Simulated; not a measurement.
# Relaxing random alloy of the diamond Si-C (dilute carbon) line, x = 0.0625 (64 atoms), part 3 of 3

Wanted: the relaxed structure of random alloy of the diamond Si-C (dilute carbon) line, x = 0.0625 (64 atoms) and its electronic structure.

Kohn-Sham DFT, PBE, PAW (set soft_2), plane waves.

The cell: 4 C and 60 Si. The host structure and its lattice constant were typed by rule, without a check against the phase diagram.

So far. Step 3 (Cell and atoms relaxed): The relaxation changed the energy by -126 meV/atom, and atoms moved by 0.19 Å r.m.s., 0.47 Å at most. Step 6 (Coarser k-mesh (Γ alone)): Forces differ from those of the single point at the relaxed geometry by 22 meV/Å r.m.s.; the energy by +105 meV/atom, the pressure by +0.82 GPa and the gap by +0.061 eV.

### Step 7. Functional HSE06

HSE06 mixes in a quarter of exact exchange at short range, which counters self-interaction, at a higher cost.

This step: Kohn-Sham DFT, HSE06, PAW (set soft_2), plane waves.

Input file input.yaml:

```yaml
crystal:
  lattice:
    - [10.66018, 0.0075, -0.00049]
    - [0.0075, 10.66022, 0.00049]
    - [-0.00049, 0.00049, 10.65993]
  atoms:
    [... the 64 atom lines of step 5 ...]
kpoints:
  mp_grid: { grid: [1, 1, 1] }
hamiltonian:
  xc: hse06
scf:
  occupations: { method: fermi_dirac, width: 0.025 }
output:
  forces: true
  stress: true
  populations: true
  dos:
    method: { smearing: { sigma: 0.08 } }
    de: 0.05
    projected: { site_lists: { C: [C], Si: [Si] } }
  eigenvalues: true
```

The run is started by

```
dft run input.yaml --threads 4 --pin off --max-ram 8192MiB --backend cpu --events-out ev --progress --plain --runs-dir out
```

Numbers of over 12 decimals in the logs are rounded to 6 here.

Log:

```text
[...]
Warning: output.stress: scf.convergence.dr2_threshold = 1e-7 eV (the SCF's general default) is looser than the 1.6e-9 eV advised for a printed stress (1e-10 eV for each atom of the cell: 64, of which 16 are counted). What an SCF threshold leaves in a stress goes as its square root, and in the free energy as the threshold itself, and one threshold admits the most on a small cell: [...]
Warning: output.stress: scf.exx.energy_threshold = 1e-6 eV is looser than the 1.6e-7 eV advised for a stress under a hybrid functional (1e-8 eV for each atom of the cell: 64, of which 16 are counted). Every SCF of the exchange loop can meet its threshold on dr2 while the loop round them stops early: [...]
exact exchange: scf.exx.singularity resolves to wigner_seitz, which cuts the screened interaction at the faces of the exchange supercell's Wigner-Seitz cell, so that each pair interacts once, at the shortest of its separations (the periodic images that this leaves out come, [...]
[...]
Crystal: 64 atoms, lattice volume = 1211.392 Å³
Basis set: ecut = 420 eV, 23691 PW (Γ), exchange–correlation on 144×144×144 points (8 copies of the dense FFT grid, shifted against one another)
Bands: 192, of which v1, the nominal top of the filled ones, is band 128 counted from 1 (127 counted from 0)
Symmetry: 2 space group operations
[...]
k-points: 1
[...]
SCF iter   1: F=—  HF=-39138.926665 eV  |F-HF|=—  |Δ(HF+E_count)|=         —  Δρ=3.19e-3  dr2=2.13e-1  ethr=1.77e-3  ⟨swp⟩=15.0  Hψ=1162  notcnv=0
[...]
SCF iter   4: F=—  HF=-39138.893743 eV  |F-HF|=—  |Δ(HF+E_count)|=   1.69e-3  Δρ=1.66e-4  dr2=4.92e-4  ethr=1.53e-7  ⟨swp⟩=5.0  Hψ=801  notcnv=0  defer=1
eigensolver tolerance schedule calibrated: the retry pair's looser diagonalisation under-reported the residual by θ = 0.20 (0.13/decade); ethr = c·dr2/N_el runs at the constant in force after the calibration composes with the one it found (an armed cap, an earlier calibration), c = 5.7e-2
SCF iter   5: F=—  HF=-39138.893903 eV  |F-HF|=—  |Δ(HF+E_count)|=   1.60e-4  Δρ=5.94e-5  dr2=4.53e-5  ethr=1.09e-7  ⟨swp⟩=4.0  Hψ=409  notcnv=0  defer=1
SCF iter   6: F=-39138.893942 eV  HF=-39138.893942 eV  |F-HF|=3.67e-8  |Δ(HF+E_count)|=   3.98e-5  Δρ=1.87e-5  dr2=6.84e-6  ethr=1.00e-8  ⟨swp⟩=5.0  Hψ=458  notcnv=0  defer=1
SCF 1 stopped early in 6 iterations: F = -39138.893942 eV  dr2 = 6.84e-6
[...]
Exchange kernel: α = 0.2500, screened, ω = 0.2079 Å⁻¹, Wigner–Seitz truncation, v(0) = 935.1169 eV·Å³, q-mesh 1×1×1, nearest image of the exchange supercell L = 10.66 Å, pair-density grid 72×72×72, without the augmentation charges, whose exchange is taken in its separable form (the finest that the files' search goes to)
Frozen-core exchange: fock
SCF iter   1: F=—  HF=-39168.363894 eV  |F-HF|=—  |Δ(HF+E_count)|=         —  Δρ=3.42e-3  dr2=1.05e-1  ethr=2.67e-8  ⟨swp⟩=17.0  Hψ=1455  notcnv=0
[...]
SCF iter   7: F=—  HF=-39168.416405 eV  |F-HF|=—  |Δ(HF+E_count)|=   2.56e-3  Δρ=1.11e-4  dr2=1.87e-4  ethr=1.62e-8  ⟨swp⟩=5.0  Hψ=635  notcnv=0
SCF iter   8: F=-39168.416342 eV  HF=-39168.416352 eV  |F-HF|=9.78e-6  |Δ(HF+E_count)|=   5.35e-5  Δρ=1.79e-5  dr2=1.56e-5  ethr=1.62e-8  ⟨swp⟩=3.0  Hψ=443  notcnv=0
SCF 2 stopped early in 8 iterations: F = -39168.416342 eV  dr2 = 1.56e-5
  Residual-converged pass: ⟨swp⟩=4.0  Hψ=518  notcnv=0  max |occ|·‖R‖ = 5.1e-6 eV (tolerance 6.7e-6 eV)  dr2=1.58e-5  dr2_onsite=3.71e-8  max |Δocc| = 2.1e-15
[...]
hybrid outer 1: dexx = +1.193e-1 eV, tail = 5.87e-5 eV
[...]
Frozen-core exchange: fock
SCF iter   1: F=—  HF=-39168.415175 eV  |F-HF|=—  |Δ(HF+E_count)|=         —  Δρ=1.50e-5  dr2=4.34e-6  ethr=1.15e-7  ⟨swp⟩=8.0  Hψ=539  notcnv=0
[...]
SCF iter   5: F=—  HF=-39168.415175 eV  |F-HF|=—  |Δ(HF+E_count)|=   1.23e-8  Δρ=6.22e-7  dr2=1.60e-8  ethr=1.73e-11  ⟨swp⟩=4.0  Hψ=370  notcnv=0
SCF iter   6: F=-39168.415175 eV  HF=-39168.415175 eV  |F-HF|=6.26e-10  |Δ(HF+E_count)|=   1.07e-9  Δρ=3.68e-7  dr2=7.87e-9  ethr=2.13e-12  ⟨swp⟩=4.0  Hψ=364  notcnv=0
SCF 3 converged in 6 iterations: F = -39168.415175 eV  dr2 = 7.87e-9
[...]
hybrid outer 2: dexx = +1.682e-6 eV, tail = 1.62e-8 eV, Δε = 1.16e-3 eV (about 2.82e-5 eV left of the loop's levels), ΔF = 6.97e-4 eV/Å (tail 1.43e-4)
hybrid SCF converged: 2 outer / 14 inner (+6 warm-up), last move |dexx| = 1.68e-6 eV, tail = 1.62e-8 eV
Stability not checked: this state was not tested for a lower state beside it, because the functional holds exact exchange (a hybrid, or Hartree-Fock), whose exchange loop this test does not read (fock_operator; see scf.lower_state_search)
Free energy (F): -39168.415175 eV
Frozen-core exchange: fock
[...]
Internal energy: -39168.415175 eV  (E = F + TS)
E sigma→0 (E₀):  -39168.415175 eV
Fermi energy:    6.758140 eV
[...]
Σ components = -39168.415175   (vs F -39168.415175, Δ=0.00e0)
--- Forces (eV/Å), atoms counted from 1 ---
  atom   1  C     -0.01025746     0.01025746     0.06381098
  atom   2  Si    -0.00323594    -0.02913182    -0.01935392
  atom   3  Si    -0.06687589    -0.00870422    -0.00316494
  atom   4  Si    -0.00869681     0.03094387     0.06966392
[...]
atom  64  Si     0.02346073     0.00304806    -0.01032306
  max |Σ_I F_I| component: 1.04e-4 eV/Å
--- Stress (GPa, compression-positive) ---
       -1.016582       0.004975      -0.013456
        0.004975      -1.016582       0.013456
       -0.013456       0.013456      -1.000802
  P = ⅓ Tr σ = -1.0113 GPa (-10.113 kbar)
--- Band table (eV) ---
[...]
--- Löwdin populations: 64 sites ---
  site symbol       q [e]
     0      C      4.8026
     1     Si      3.6957
     2     Si      3.9797
[...]
63     Si      3.9631
  spilling = 0.009625 (of n_electrons = 256.000000)
```

It took 2.7 min on 4 threads of Arm Neoverse V1, shared host; peak memory 3.1 GiB; 10 min of CPU time.

The program notes that the exchange threshold is loose for the stress and the SCF threshold is loose for the stress.

Geometry and reference: those of the coarser k-mesh.

Forces differ from the reference by 23 meV/Å r.m.s.; the pressure by -1.8 GPa and the gap by +0.65 eV. It took 18 times the reference's time (shared host, so rough).

Numbers from this run:

* free energy: -39168.4152 eV
* free energy per atom: -612.0065 eV/atom
* SCF cycles: 20
* pressure: -1.011 GPa
* r.m.s. force component: 0.03885 eV/Å
* longest force: 0.1647 eV/Å
* Fermi energy: 6.758 eV
* gap (highest filled to lowest empty level): 1.034 eV
* spilling of the projection: 0.009625

Length of the force by element:

| element | coordination | atoms | mean length of the force (eV/Å) | spread | least | most |
| --- | --- | --- | --- | --- | --- | --- |
| C | all | 4 | 0.112 | 0.0458 | 0.0654 | 0.165 |
| Si | all | 60 | 0.0563 | 0.026 | 0.0115 | 0.121 |

Löwdin charges by element (they lack the spilled electrons, 0.038 e an atom on average):

| element | coordination | atoms | mean charge (e) | spread | least | most |
| --- | --- | --- | --- | --- | --- | --- |
| C | all | 4 | -0.674 | 0.132 | -0.809 | -0.542 |
| Si | all | 60 | 0.086 | 0.118 | -0.0156 | 0.534 |

Charge against the make-up of the first shell:

| Si neighbours of Si | atoms | mean charge (e) |
| --- | --- | --- |
| 2 | 1 | 0.534 |
| 3 | 12 | 0.28 |
| 4 | 47 | 0.027 |

Density of states as counts of states in windows of 1 eV (from the Fermi level), total and the larger projections:

| from (eV) | to (eV) | total | Si p | Si s | C p |
| --- | --- | --- | --- | --- | --- |
| -10 | -9 | 22.5 | 8.2 | 12.7 | 1.3 |
| -9 | -8 | 17.2 | 8.6 | 7.8 | 0.6 |
| -8 | -7 | 6.6 | 3.1 | 2.3 | 1.0 |
| -7 | -6 | 17.8 | 9.2 | 7.0 | 1.5 |
| -6 | -5 | 17.3 | 12.2 | 1.4 | 3.4 |
| -5 | -4 | 44.0 | 37.2 | 5.0 | 1.2 |
| -4 | -3 | 17.2 | 14.8 | 0.8 | 1.4 |
| -3 | -2 | 30.0 | 27.6 | 0.2 | 1.8 |
| -2 | -1 | 27.1 | 26.4 | 0.1 | 0.2 |
| -1 | 0 | 6.0 | 5.5 | 0.0 | 0.3 |
| 0 | 1 | 15.9 | 8.0 | 4.7 | 0.2 |
| 1 | 2 | 14.6 | 8.0 | 5.1 | 0.1 |
| 2 | 3 | 31.1 | 18.3 | 6.7 | 0.8 |
| 3 | 4 | 30.7 | 16.6 | 3.4 | 1.0 |

Between -16 and -10 eV lie 50 more states.

The levels nearest the highest filled one (over half full), pooled over k-points and spins:

| level less the highest filled one (eV) | occupation |
| --- | --- |
| -1.04 | 2 |
| -1.04 | 2 |
| -1.00 | 2 |
| -0.0686 | 2 |
| -0.0308 | 2 |
| 0 | 2 |
| 1.03 | 0 |
| 1.13 | 0 |
| 1.14 | 0 |
| 1.17 | 0 |
| 1.26 | 0 |
| 1.28 | 0 |

### Step 8. Functional r2SCAN (500 eV)

The meta-GGA r2SCAN uses the kinetic energy density as well as the density and its gradient. Besides, the cutoff goes from 420 to 500 eV.

This step: Kohn-Sham DFT, r2SCAN, PAW (set soft_2), plane waves.

Edit input.yaml of step 7 so:

```diff
@@ -8,5 +8,5 @@
 kpoints:
-  mp_grid: { grid: [1, 1, 1] }
+  mp_grid: { grid: [2, 2, 2] }
 hamiltonian:
-  xc: hse06
+  xc: r2scan
 scf:
```

Log:

```text
[...]
Crystal: 64 atoms, lattice volume = 1211.392 Å³
Basis set: ecut = 500 eV, 30867 PW (Γ), exchange–correlation on 320×320×320 points (64 copies of the dense FFT grid, shifted against one another)
Bands: 192, of which v1, the nominal top of the filled ones, is band 128 counted from 1 (127 counted from 0)
Symmetry: 2 space group operations
[...]
k-points: 6 of 8
[...]
SCF iter   1: F=—  HF=-39343.490188 eV  |F-HF|=—  |Δ(HF+E_count)|=         —  Δρ=4.40e-3  dr2=3.07e-1  dr2_τ=6.76e-1  ethr=1.77e-3  ⟨swp⟩=6.5  Hψ=5592  notcnv=0  defer=170
[...]
SCF iter   7: F=—  HF=-39344.007556 eV  |F-HF|=—  |Δ(HF+E_count)|=   3.31e-7  Δρ=4.89e-6  dr2=6.16e-7  dr2_τ=4.01e-8  ethr=1.78e-9  ⟨swp⟩=2.0  Hψ=1629  notcnv=0  defer=342
SCF iter   8: F=-39344.007556 eV  HF=-39344.007556 eV  |F-HF|=1.52e-9  |Δ(HF+E_count)|=   2.83e-8  Δρ=9.48e-7  dr2=1.55e-8  dr2_τ=1.02e-9  ethr=3.91e-11  ⟨swp⟩=14.7  Hψ=7852  notcnv=0
SCF 1 converged in 8 iterations: F = -39344.007556 eV  dr2 = 1.55e-8
[...]
SCF converged after 8 iterations
Free energy (F): -39344.007556 eV
[...]
Internal energy: -39344.007550 eV  (E = F + TS)
E sigma→0 (E₀):  -39344.007553 eV
Entropy (-TS):   -0.000007 eV (-0.000 meV/atom)
Fermi energy:    6.825893 eV
[...]
Σ components = -39344.007556   (vs F -39344.007556, Δ=0.00e0)
--- Forces (eV/Å), atoms counted from 1 ---
  atom   1  C     -0.00986865     0.00986865     0.03817796
  atom   2  Si     0.03112077     0.02461552     0.02026021
  atom   3  Si    -0.03859364    -0.00111552     0.01000093
  atom   4  Si    -0.01178546     0.00048844     0.03824990
[...]
atom  64  Si     0.00842693     0.01046745     0.00039301
  max |Σ_I F_I| component: 1.89e-5 eV/Å
--- Stress (GPa, compression-positive) ---
       -1.358347       0.020768       0.002038
        0.020768      -1.358347      -0.002038
        0.002038      -0.002038      -1.386740
  P = ⅓ Tr σ = -1.3678 GPa (-13.678 kbar)
--- Band table (eV; the first three rows and the last of 6) ---
[...]
--- Löwdin populations: 64 sites ---
  site symbol       q [e]
     0      C      4.7948
     1     Si      3.6965
     2     Si      3.9798
[...]
63     Si      3.9646
  spilling = 0.009996 (of n_electrons = 256.000000)
```

Wall time 2 min (4 threads); peak memory 6.8 GiB.

The program notes that it cut back its work space to fit the memory limit.

Geometry and reference: those of the single point at the relaxed geometry.

Forces differ from those of the single point at the relaxed geometry by 36 meV/Å r.m.s.; the pressure by -1.4 GPa and the gap by +0.18 eV. It took 2 min and 8 cycles; the reference's time can't be set against it, since the two runs asked for unlike analyses.

### Step 9. Functional PBEsol

PBEsol restores the gradient expansion of exchange for slowly varying densities and usually gives shorter bonds in solids than PBE.

This step: Kohn-Sham DFT, PBEsol, PAW (set soft_2), plane waves.

Edit input.yaml of step 8 so:

```diff
@@ -10,3 +10,3 @@
 hamiltonian:
-  xc: r2scan
+  xc: pbesol
 scf:
```

Log:

```text
[...]
Crystal: 64 atoms, lattice volume = 1211.392 Å³
Basis set: ecut = 420 eV, 23691 PW (Γ), exchange–correlation on 144×144×144 points (8 copies of the dense FFT grid, shifted against one another)
Bands: 192, of which v1, the nominal top of the filled ones, is band 128 counted from 1 (127 counted from 0)
Symmetry: 2 space group operations
[...]
k-points: 6 of 8
[...]
SCF iter   1: F=—  HF=-38270.347151 eV  |F-HF|=—  |Δ(HF+E_count)|=         —  Δρ=4.14e-3  dr2=4.07e-1  ethr=1.77e-3  ⟨swp⟩=6.3  Hψ=5481  notcnv=0  defer=202
[...]
SCF iter   7: F=—  HF=-38270.277043 eV  |F-HF|=—  |Δ(HF+E_count)|=   5.19e-7  Δρ=4.33e-6  dr2=2.68e-7  ethr=4.31e-9  ⟨swp⟩=2.0  Hψ=1621  notcnv=0  defer=322
SCF iter   8: F=-38270.277043 eV  HF=-38270.277043 eV  |F-HF|=2.86e-9  |Δ(HF+E_count)|=   1.95e-7  Δρ=8.71e-7  dr2=1.96e-8  ethr=3.91e-11  ⟨swp⟩=14.7  Hψ=7420  notcnv=0
SCF 1 converged in 8 iterations: F = -38270.277043 eV  dr2 = 1.96e-8
[...]
SCF converged after 8 iterations
Free energy (F): -38270.277043 eV
[...]
Internal energy: -38270.276222 eV  (E = F + TS)
E sigma→0 (E₀):  -38270.276633 eV
Entropy (-TS):   -0.000821 eV (-0.013 meV/atom)
Fermi energy:    6.707376 eV
[...]
Σ components = -38270.277043   (vs F -38270.277043, Δ=0.00e0)
--- Forces (eV/Å), atoms counted from 1 ---
  atom   1  C      0.01128669    -0.01128669     0.00555608
  atom   2  Si    -0.04155982    -0.03806692    -0.05189395
  atom   3  Si    -0.00681075    -0.01467926    -0.00034697
  atom   4  Si    -0.00103229    -0.00510845    -0.01636261
[...]
atom  64  Si    -0.00180274     0.00563600    -0.00141283
  max |Σ_I F_I| component: 1.99e-5 eV/Å
--- Stress (GPa, compression-positive) ---
       -1.965757       0.020994       0.014770
        0.020994      -1.965757      -0.014770
        0.014770      -0.014770      -1.972014
  P = ⅓ Tr σ = -1.9678 GPa (-19.678 kbar)
--- Band table (eV; the first three rows and the last of 6) ---
[...]
--- Löwdin populations: 64 sites ---
  site symbol       q [e]
     0      C      4.7513
     1     Si      3.7164
     2     Si      3.9824
[...]
63     Si      3.9678
  spilling = 0.009118 (of n_electrons = 256.000000)
```

The job ended after 63 s (4 threads; peak memory 5.5 GiB; 4.1 min of CPU time).

Geometry and reference: those of the single point at the relaxed geometry.

Forces differ from those of the single point at the relaxed geometry by 24 meV/Å r.m.s.; the pressure by -2.0 GPa and the gap by -0.093 eV.

### Step 10. The ladder side by side

Differences are against the single point at the relaxed geometry (Kohn-Sham DFT, PBE, PAW (set soft_2), plane waves), whose r.m.s. force component is 0.00775 eV/Å. Energies are set beside the reference only for runs with its functional, potentials and electron count. Times are for 4 threads of Arm Neoverse V1, shared host. The reference's time includes grids, which some other runs skip.

| run | Δ force, r.m.s. (meV/Å) | Δ energy (meV/atom) | Δ pressure (GPa) | Δ gap (eV) | cycles | time | host memory (GiB) |
| --- | --- | --- | --- | --- | --- | --- | --- |
| reference | - | - | - | - | 8 | 66 s | 5.5 |
| coarser k-mesh (Γ alone) | 22.5 | 105 | 0.816 | 0.0608 | 8 | 9.1 s | 1.0 |
| functional r2SCAN (500 eV) | 36.3 | - | -1.38 | 0.178 | 8 | 2 min | 6.8 |
| functional PBEsol | 24.1 | - | -1.98 | -0.0931 | 8 | 63 s | 5.5 |

### Step 11. What came out

```
energy change in the relaxation                  : -125.9 meV/atom
r.m.s. displacement                              : 0.194 Å
largest displacement                             : 0.466 Å
free energy per atom                             : -611.6532 eV/atom
density                                          : 2.376 g/cm³
pressure                                         : 0.01335 GPa
r.m.s. force component                           : 0.00775 eV/Å
gap (highest filled to lowest empty level) : 0.3235 eV
wall time of the 7 DFT runs                      : 13 min
```

**Reading.** Relaxation lowers the energy by 126 meV/atom and moves atoms by 0.19 Å r.m.s.; the r.m.s. force component goes from 0.79 to 0.0077 eV/Å. Displacements are taken in the final cell, so they leave out its strain. By the final cutoffs 0 of 116 bonded pairs parted and 12 joined. The cell shrank by 1.1 % in volume. From the first step to the last the energy fell by 8.057 eV, across changes of basis, and the largest move was 0.47 Å (Si57). Judged within 0.08 Å, the space group went from P1 to Cm. The Si-C bonds change most in mean length: from 2.256 Å (spread 0.024) to 2.019 Å (spread 0.027), and their number from 3 to 14. Counting bonds as in the table, all C atoms have 4 and all Si atoms have 4 bonded neighbours. Filled and empty levels are parted by 0.324 eV (on the run's k-points); a semilocal functional tends to put such gaps too low.

Among the changes of functional, dispersion, potentials or spin set against this reference, functional r2SCAN (500 eV) moves the forces most, by 36 meV/Å r.m.s.

[Logs are printed without paths, hosts, clocks, repeated set-up lines and the standing remarks that a program may print on its own settings, such as how far it seeks lower states.]

[Hosts, paths, dates, database ids (printed as entryN), source tags and the programs' standing remarks are cut or masked in the printed files.]
